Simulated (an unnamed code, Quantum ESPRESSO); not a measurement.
# Sr(100), 5 layers, one monolayer of Cl on top sites: vacuum level and surface dipole, part 2 of 6

How much energy does it take to lift an electron out of Sr(100), 5 layers, one monolayer of Cl on top sites, and how far do the settings matter?

Quantum ESPRESSO 7.5; plane-wave DFT, PBE, GBRV ultrasoft pseudopotentials; geometry and cross-check by the unnamed code with PAW datasets.

So far. Step 2 (Geometry from the unnamed code): The relaxation lowers the energy by 111 meV an atom. Held were the atoms numbered 1, 2 and 3; the forces quoted are those on the free ones.

## 3. Ground state

A dipole correction (tefield, dipfield, eamp = 0) lets each face keep its own vacuum level; its ramp sits in the vacuum at emaxpos, and symmetry is switched off.

Level of this step: plane-wave DFT, PBE, GBRV ultrasoft pseudopotentials (Quantum ESPRESSO 7.5).

Input file scf.in:

```
&control
  prefix = 'scf'
  outdir = './out'
  pseudo_dir = './pseudo'
  calculation = 'scf'
  tprnfor = .true.
  tefield = .true.
  dipfield = .true.
/
&system
  ibrav = 0
  nat = 6
  ntyp = 2
  ecutwfc = 40
  ecutrho = 200
  occupations = 'smearing'
  smearing = 'mv'
  degauss = 0.02
  edir = 3
  emaxpos = 0.97
  eopreg = 0.04
  eamp = 0.0
/
&electrons
  conv_thr = 1e-07
  mixing_beta = 0.4
  electron_maxstep = 120
  mixing_mode = 'local-TF'
/
ATOMIC_SPECIES
  Sr  87.6200  sr_pbe_v1.uspp.F.UPF
  Cl  35.4500  cl_pbe_v1.4.uspp.F.UPF
CELL_PARAMETERS angstrom
  4.29920922960000 0.00000000000000 0.00000000000000
  0.00000000000000 4.29920922960000 0.00000000000000
  0.00000000000000 0.00000000000000 31.16000000000000
ATOMIC_POSITIONS crystal
  Sr  0.000000000000 0.000000000000 0.266367137400
  Sr  0.500000000000 0.500000000000 0.363928113000
  Sr  0.000000000000 0.000000000000 0.461489088600
  Sr  0.500000000000 0.500000000000 0.559451730499
  Sr  -0.000000000000 0.000000000000 0.666387361803
  Cl  -0.000000000000 0.000000000000 0.746403310078
K_POINTS automatic
  6 6 1 0 0 0
```

Launch:

```bash
OMP_NUM_THREADS=1 mpirun -n 4 pw.x -nk 2 -in scf.in > scf.out
```

The program printed:

```text
Program PWSCF v.7.5 starts
[citation notice left out]

     Parallel version (MPI & OpenMP), running on       4 processor cores
     Number of MPI processes:                 4
     Threads/MPI process:                     1

     MPI processes distributed on     1 nodes
[...]
Current dimensions of program PWSCF are:
     Max number of different atomic species (ntypx) = 10
     Max number of k-points (npk) =  40000
     Max angular momentum in pseudopotentials (lmaxx) =  4
     Presently no symmetry can be used with electric field

     K-points division:     npool     =       2
     R & G space division:  proc/nbgrp/npool/nimage =       2
     Subspace diagonalization in iterative solution of the eigenvalue problem:
     a serial algorithm will be used

     Parallelization info
     --------------------
     sticks:   dense  smooth     PW     G-vecs:    dense   smooth      PW
     Min         524     422    120                92798    66438   10604
     Max         525     423    121                92803    66451   10637
     Sum        1049     845    241               185601   132889   21241

     Using Slab Decomposition

     bravais-lattice index     =            0
     lattice parameter (alat)  =       8.1243  a.u.
     unit-cell volume          =    3886.6122 (a.u.)^3
     number of atoms/cell      =            6
     number of atomic types    =            2
     number of electrons       =        57.00
     number of Kohn-Sham states=           35
     kinetic-energy cutoff     =      40.0000  Ry
     charge density cutoff     =     200.0000  Ry
     scf convergence threshold =      1.0E-07
     mixing beta               =       0.4000
     number of iterations used =            8  local-TF  mixing
     Exchange-correlation=  SLA  PW   PBX  PBC
                           (   1   4   3   4   0   0   0)

     celldm(1)=   8.124328  celldm(2)=   0.000000  celldm(3)=   0.000000
     celldm(4)=   0.000000  celldm(5)=   0.000000  celldm(6)=   0.000000

     crystal axes: (cart. coord. in units of alat)
               a(1) = (   1.000000   0.000000   0.000000 )
               a(2) = (   0.000000   1.000000   0.000000 )
               a(3) = (   0.000000   0.000000   7.247845 )

     reciprocal axes: (cart. coord. in units 2 pi/alat)
               b(1) = (  1.000000  0.000000  0.000000 )
               b(2) = (  0.000000  1.000000  0.000000 )
               b(3) = (  0.000000  0.000000  0.137972 )

     PseudoPot. # 1 for Sr read from file:
     ./pseudo/sr_pbe_v1.uspp.F.UPF
     Pseudo is Ultrasoft + core correction, Zval = 10.0
     Generated by new atomic code, or converted to UPF format
     Using radial grid of  883 points,  6 beta functions with:
                l(1) =   0
                l(2) =   0
                l(3) =   1
                l(4) =   1
                l(5) =   2
                l(6) =   2
     Q(r) pseudized with  6 coefficients,  rinner =    1.400   1.400   1.400
                                                       1.400   1.400

     PseudoPot. # 2 for Cl read from file:
     ./pseudo/cl_pbe_v1.4.uspp.F.UPF
     Pseudo is Ultrasoft + core correction, Zval =  7.0
     Generated by new atomic code, or converted to UPF format
     Using radial grid of  909 points,  6 beta functions with:
                l(1) =   0
                l(2) =   0
                l(3) =   1
                l(4) =   1
                l(5) =   2
                l(6) =   2
     Q(r) pseudized with  8 coefficients,  rinner =    1.300   1.300   1.300
                                                       1.300   1.300

     atomic species   valence    mass     pseudopotential
     Sr               10.00    87.62000     Sr( 1.00)
     Cl                7.00    35.45000     Cl( 1.00)

     No symmetry found

   Cartesian axes

     site n.     atom                  positions (alat units)
         1        Sr     tau(   1) = (   0.0000000   0.0000000   1.9305876  )
         2        Sr     tau(   2) = (   0.5000000   0.5000000   2.6376944  )
         3        Sr     tau(   3) = (   0.0000000   0.0000000   3.3448012  )
         4        Sr     tau(   4) = (   0.5000000   0.5000000   4.0548192  )
         5        Sr     tau(   5) = (   0.0000000   0.0000000   4.8298720  )
         6        Cl     tau(   6) = (   0.0000000   0.0000000   5.4098151  )

     number of k points=    20  Marzari-Vanderbilt smearing, width (Ry)=  0.0200
                       cart. coord. in units 2pi/alat
        k(    1) = (   0.0000000   0.0000000   0.0000000), wk =   0.0555556
        k(    2) = (   0.0000000   0.1666667   0.0000000), wk =   0.1111111
        k(    3) = (   0.0000000   0.3333333   0.0000000), wk =   0.1111111
        k(    4) = (   0.0000000  -0.5000000   0.0000000), wk =   0.0555556
        k(    5) = (   0.1666667   0.0000000   0.0000000), wk =   0.1111111
        k(    6) = (   0.1666667   0.1666667   0.0000000), wk =   0.1111111
        k(    7) = (   0.1666667   0.3333333   0.0000000), wk =   0.1111111
        k(    8) = (   0.1666667  -0.5000000   0.0000000), wk =   0.1111111
        k(    9) = (   0.1666667  -0.3333333   0.0000000), wk =   0.1111111
        k(   10) = (   0.1666667  -0.1666667   0.0000000), wk =   0.1111111
[...]
k(   20) = (  -0.5000000  -0.5000000   0.0000000), wk =   0.0555556

     Dense  grid:   185601 G-vectors     FFT dimensions: (  40,  40, 270)

     Smooth grid:   132889 G-vectors     FFT dimensions: (  36,  36, 240)

     Initial potential from superposition of free atoms

     starting charge      56.8317, renormalised to      57.0000

     negative rho (up, down):  3.246E-01 0.000E+00

     Adding external electric field

     Computed dipole along edir(3) :
        Dipole               -0.3451 Ry au,         -0.8772 Debye
        Dipole field         -0.0011 Ry au,

        Potential amp.        0.1262 Ry
        Total length         56.5285 bohr

     Starting wfcs are   69 randomized atomic wfcs

     Self-consistent Calculation

     iteration #  1     ecut=    40.00 Ry     beta= 0.40
     Davidson diagonalization with overlap
     ethr =  1.00E-02,  avg # of iterations =  2.0

     negative rho (up, down):  3.264E-01 0.000E+00

     Adding external electric field

     Computed dipole along edir(3) :
        Dipole               -0.3848 Ry au,         -0.9782 Debye
[...]
negative rho (up, down):  3.443E-01 0.000E+00

[...]
Dipole               -0.9684 Ry au,         -2.4613 Debye
[...]
total energy              =    -384.12479367 Ry
     estimated scf accuracy    <       0.00020740 Ry

     iteration # 11     ecut=    40.00 Ry     beta= 0.40
[...]
negative rho (up, down):  3.419E-01 0.000E+00

[...]
Dipole               -0.9832 Ry au,         -2.4990 Debye
[...]
total energy              =    -384.12469287 Ry
     estimated scf accuracy    <       0.00016742 Ry

     iteration # 12     ecut=    40.00 Ry     beta= 0.40
[...]
negative rho (up, down):  3.400E-01 0.000E+00

[...]
Dipole               -0.9845 Ry au,         -2.5023 Debye
[...]
total energy              =    -384.12465833 Ry
     estimated scf accuracy    <       0.00014498 Ry

     iteration # 13     ecut=    40.00 Ry     beta= 0.40
[...]
negative rho (up, down):  3.382E-01 0.000E+00

[...]
Dipole               -0.9859 Ry au,         -2.5059 Debye
[...]
total energy              =    -384.12463168 Ry
     estimated scf accuracy    <       0.00002203 Ry

     iteration # 14     ecut=    40.00 Ry     beta= 0.40
[...]
negative rho (up, down):  3.371E-01 0.000E+00

[...]
Dipole               -0.9868 Ry au,         -2.5082 Debye
[...]
total energy              =    -384.12461660 Ry
     estimated scf accuracy    <       0.00002454 Ry

     iteration # 15     ecut=    40.00 Ry     beta= 0.40
[...]
negative rho (up, down):  3.367E-01 0.000E+00

[...]
Dipole               -0.9876 Ry au,         -2.5101 Debye
[...]
total energy              =    -384.12461207 Ry
     estimated scf accuracy    <       0.00000452 Ry

     iteration # 16     ecut=    40.00 Ry     beta= 0.40
[...]
negative rho (up, down):  3.364E-01 0.000E+00

[...]
Dipole               -0.9874 Ry au,         -2.5096 Debye
[...]
total energy              =    -384.12460949 Ry
     estimated scf accuracy    <       0.00000214 Ry

     iteration # 17     ecut=    40.00 Ry     beta= 0.40
[...]
negative rho (up, down):  3.363E-01 0.000E+00

[...]
Dipole               -0.9872 Ry au,         -2.5091 Debye
[...]
total energy              =    -384.12460971 Ry
     estimated scf accuracy    <       0.00000075 Ry

     iteration # 18     ecut=    40.00 Ry     beta= 0.40
[...]
negative rho (up, down):  3.363E-01 0.000E+00

[...]
Dipole               -0.9858 Ry au,         -2.5056 Debye
[...]
End of self-consistent calculation

          k = 0.0000 0.0000 0.0000 ( 16579 PWs)   bands (ev):

   -37.0251 -36.5750 -36.4903 -36.4564 -35.5287 -19.0412 -18.9213 -18.9213
   -18.5666 -18.5112 -18.5112 -18.4891 -18.4297 -18.4297 -18.4115 -18.3822
   -18.3822 -17.5982 -17.5982 -17.5979 -12.7381  -3.2964  -2.7987  -2.1178
    -1.5237  -1.0665  -0.8683  -0.8683  -0.4559   0.5803   0.5943   0.8968
     1.4248   1.4265   1.9768

          k = 0.0000 0.1667 0.0000 ( 16595 PWs)   bands (ev):

   -37.0241 -36.5739 -36.4892 -36.4555 -35.5276 -19.0387 -18.9452 -18.9193
   -18.5626 -18.5384 -18.5084 -18.4883 -18.4535 -18.4270 -18.4122 -18.4002
   -18.3818 -17.6226 -17.5962 -17.5952 -12.7287  -3.0150  -2.5386  -1.9129
    -1.4235  -1.0608  -0.8651  -0.8531  -0.2037   0.5604   0.6978   0.8491
     1.2977   1.4013   1.7971

          k = 0.0000 0.3333 0.0000 ( 16596 PWs)   bands (ev):

   -37.0221 -36.5718 -36.4869 -36.4537 -35.5255 -19.0338 -18.9924 -18.9152
   -18.5894 -18.5596 -18.5029 -18.5029 -18.4858 -18.4321 -18.4212 -18.4136
   -18.3812 -17.6709 -17.5922 -17.5898 -12.7096  -2.2378  -1.8701  -1.5560
    -1.3726  -1.0687  -0.8224  -0.4035   0.0837   0.3351   0.4218   0.7874
     0.9547   1.1971   1.5346

          k = 0.0000-0.5000 0.0000 ( 16588 PWs)   bands (ev):

   -37.0211 -36.5707 -36.4858 -36.4528 -35.5244 -19.0314 -19.0156 -18.9132
   -18.6125 -18.5693 -18.5076 -18.5026 -18.5001 -18.4312 -18.4234 -18.4182
   -18.3811 -17.6948 -17.5902 -17.5870 -12.7001  -1.5801  -1.5206  -1.1544
    -1.1288  -0.9654  -0.9008  -0.8068  -0.1067   0.2198   0.4857   0.5097
     0.8010   1.1856   1.5762

          k = 0.1667 0.0000 0.0000 ( 16595 PWs)   bands (ev):

   -37.0241 -36.5739 -36.4892 -36.4555 -35.5276 -19.0387 -18.9452 -18.9193
   -18.5626 -18.5384 -18.5084 -18.4883 -18.4535 -18.4270 -18.4122 -18.4002
   -18.3818 -17.6226 -17.5962 -17.5952 -12.7287  -3.0150  -2.5386  -1.9129
    -1.4235  -1.0608  -0.8651  -0.8531  -0.2037   0.5604   0.6978   0.8491
     1.2977   1.4013   1.7978

          k = 0.1667 0.1667 0.0000 ( 16571 PWs)   bands (ev):

   -37.0231 -36.5729 -36.4881 -36.4546 -35.5266 -19.0361 -18.9437 -18.9422
   -18.5585 -18.5360 -18.5334 -18.4880 -18.4521 -18.4486 -18.4142 -18.4017
   -18.3982 -17.6211 -17.6198 -17.5925 -12.7194  -2.7406  -2.2848  -1.7392
    -1.3040  -1.0625  -1.0070  -0.6617   0.0105   0.6820   0.7276   0.9095
     1.2632   1.3005   1.6999

[...]
the Fermi energy is     0.1299 ev

!    total energy              =    -384.12460975 Ry
     estimated scf accuracy    <       0.00000010 Ry
     smearing contrib. (-TS)   =      -0.00248138 Ry
     internal energy E=F+TS    =    -384.12212837 Ry

     The total energy is F=E-TS. E is the sum of the following terms:
     one-electron contribution =   -1316.17226673 Ry
     hartree contribution      =     656.53769717 Ry
     xc contribution           =    -100.05361101 Ry
     ewald contribution        =     375.56291021 Ry
     electric field correction =       0.00314198 Ry

     convergence has been achieved in  18 iterations

     negative rho (up, down):  3.363E-01 0.000E+00

     Forces acting on atoms (cartesian axes, Ry/au):

     atom    1 type  1   force =    -0.00000018   -0.00000006    0.00282132
     atom    2 type  1   force =     0.00000035   -0.00000050   -0.00273179
     atom    3 type  1   force =     0.00000037    0.00000009   -0.00058060
     atom    4 type  1   force =     0.00000022    0.00000024    0.00007235
     atom    5 type  1   force =    -0.00000033    0.00000005    0.00063238
     atom    6 type  2   force =    -0.00000043    0.00000018   -0.00021365

     Total force =     0.004026     Total SCF correction =     0.000884
     SCF correction compared to forces is large: reduce conv_thr to get better values

[...]
=------------------------------------------------------------------------------=
   JOB DONE.
=------------------------------------------------------------------------------=
[key lines of the parts left out:]
Dipole field         -0.0032 Ry au,
```

Read from the output:

```
free energy             : -5226.2816 eV
Fermi energy            : 0.1299 eV
dipole along the normal : -0.5217 e·Å
```

The run needed 18 iterations to bring the estimated error under 1e-07 Ry; the largest force on any atom, held or free, is 0.07 eV/Å.

## 4. Potential by pp.x

The vacuum level is read from the electrostatic potential (plot_num = 11), averaged over planes.

Input file pot.in:

```
&inputpp
  prefix = 'scf'
  outdir = './out'
  filplot = 'pot.dat'
  plot_num = 11
/
```

Launch:

```bash
OMP_NUM_THREADS=1 mpirun -n 4 pp.x -in pot.in > pot.out
```

The program printed:

```text
[banner, memory and clock lines left out]
Program POST-PROC v.7.5 starts

          URL

     ./out/scf.save/

     IMPORTANT: XC functional enforced from input :
     Exchange-correlation= PBE
                           (   1   4   3   4   0   0   0)
     Any further DFT definition will be discarded
     Please, verify this is what you really want

     negative rho (up, down):  3.363E-01 0.000E+00

     Adding external electric field

     Computed dipole along edir(3) :
        Dipole               -0.9858 Ry au,         -2.5056 Debye
        Dipole field         -0.0032 Ry au,

        Potential amp.        0.3603 Ry
        Total length         56.5285 bohr

     Calling punch_plot, plot_num =  11

     Adding external electric field

     Computed dipole along edir(3) :
        Dipole               -0.9858 Ry au,         -2.5056 Debye
        Dipole field         -0.0032 Ry au,

        Potential amp.        0.3603 Ry
        Total length         56.5285 bohr

     Writing data to file  pot.dat
     Message from routine chdens:
     namelist plot not found or invalid, exiting
```

Read from the output:

- work function of the upper face: 7.646 eV
- slope of the potential above: 1.76e-5 eV/Å
- upper vacuum line continued to the top atoms, over the Fermi level: 7.646 eV
- work function of the lower face: 2.537 eV
- slope of the potential below: -0.001957 eV/Å
- lower vacuum line continued to the bottom atoms, over the Fermi level: 2.526 eV

Electrostatic potential energy of an electron, with the sawtooth; zero at the Fermi level. Table of potential energy, planar mean by z:

```
z (Å)  potential energy, planar mean (eV)
    0                                3.82
    1                                2.54
    2                                2.54
    3                                2.54
    4                                2.53
    5                                2.47
    6                                2.13
    7                               0.466
    8                               -9.88
    9                               -3.01
   10                               0.668
   11                               -8.79
   12                               -3.40
   13                               0.620
   14                               -8.19
   15                               -3.97
   16                               0.775
   17                               -7.30
   18                               -4.86
   19                                1.43
   20                               -2.04
   21                               -10.5
   22                                2.77
   23                              -0.811
   24                                5.67
   25                                7.58
   26                                7.64
   27                                7.65
   28                                7.65
   29                                7.65
   30                                7.65
   31                                4.47
```

Electrostatic potential energy in the ca plane at fractional y = 0.000, with atoms of Sr and Cl within 0.2 Å of it. With pseudopotentials it is smooth inside the atoms' cores, unlike the true potential.

Values in eV, 6 rows by 16 columns, each cell a mean:
```
-70 -27   1   3   3  -1 -46 -52  -6 -54  -3   8   8   8   8   8
 -9  -4   2   2   2   1  -6  -6   3   3   6   8   8   8   8   8
  0   1   2   1   2   2   1   1   4   7   7   8   8   8   8   8
 -1   1   2   2   2   2   0   0   4   7   7   8   8   8   8   8
-20  -8   1   3   3   0 -13 -14   1  -4   5   8   8   8   8   8
-86 -35   1   3   3  -2 -59 -66  -9 -77  -8   7   8   8   8   8
```
Columns run along c (16.0 Å, from fractional 0.45 to 0.96 of the cell; values clipped at the 3rd and 97th percentile), rows up along a (4.3 Å). Atoms in or near the plane, at fractional coordinates: Sr at (0.46, 0.00), Sr at (0.67, 0.00), Cl at (0.75, 0.00).

The vacuum is flat to 2.0 meV/Å, so its level is well defined. Inside the slab the curve depends on the local part of the pseudopotentials; only the vacuum level has a meaning of its own.

## 5. Macroscopic average

A running mean over one period damps the atomic wiggles and leaves the mean of this pseudopotential's potential.

Input file avg.in:

```
1
pot.dat
1.0
410
3
5.7447674189
```

Launch:

```bash
OMP_NUM_THREADS=1 average.x < avg.in > avg.out
```

The program printed:

```text
[banner, memory and clock lines left out]
Program AVERAGE v.7.5 starts

          URL

     Reading header from file  pot.dat
     Reading data from file  pot.dat
     Output written to file avg.dat

[...]
```

This step gave:

```
average.x's running mean inside the slab, on the run's own zero                  : -3.872 eV
mean potential by an exact Fourier window inside the slab, on the run's own zero : -3.871 eV
```

The potential energy (planar mean) oscillates, so the rows of the table below give means over windows of 3.19 Å about each position, cut where the curve ends. Its maxima inside the range that stand out by 2 % of the span (Å: eV): 9.8: 0.791, 12.8: 0.715, 15.9: 0.827, 19.1: 1.48, 22.4: 4.07, 30.2: 7.67. Its minima: 8.3: -12.6, 11.3: -12.2, 14.4: -12.3, 17.4: -12.3, 20.7: -12.4, 23.3: -2.49.

Electrostatic potential energy of an electron, with the sawtooth; zero at the Fermi level; window 3.0400 Å. Table of potential energy by z; means over each step:

```
z (Å)  planar mean (eV)  running mean (eV)
 1.59              2.60               2.94
 4.79              2.40               2.21
 7.98             -3.87              -3.31
11.17             -3.74              -3.98
14.36             -3.77              -3.98
17.55             -3.68              -3.66
20.73             -3.09              -2.97
23.93              4.16               4.09
27.12              7.64               7.63
30.31              7.01               6.53
```

Where the running mean is not flat inside, average.x's window, rounded to the grid, doesn't match the spacings there.

(Continued in part 3 of 6.)

[Logs are printed without paths, hosts, clocks, repeated set-up lines and the standing remarks that a program may print on its own settings, such as how far it seeks lower states.]

[Hosts, paths, dates, database ids (printed as entryN), source tags and the programs' standing remarks are cut or masked in the printed files.]

[Maps of the electrostatic potential energy from the unnamed code leave out the sawtooth potential of an applied field or a dipole correction, so their vacuum need not be flat; planar profiles and work functions include it.]
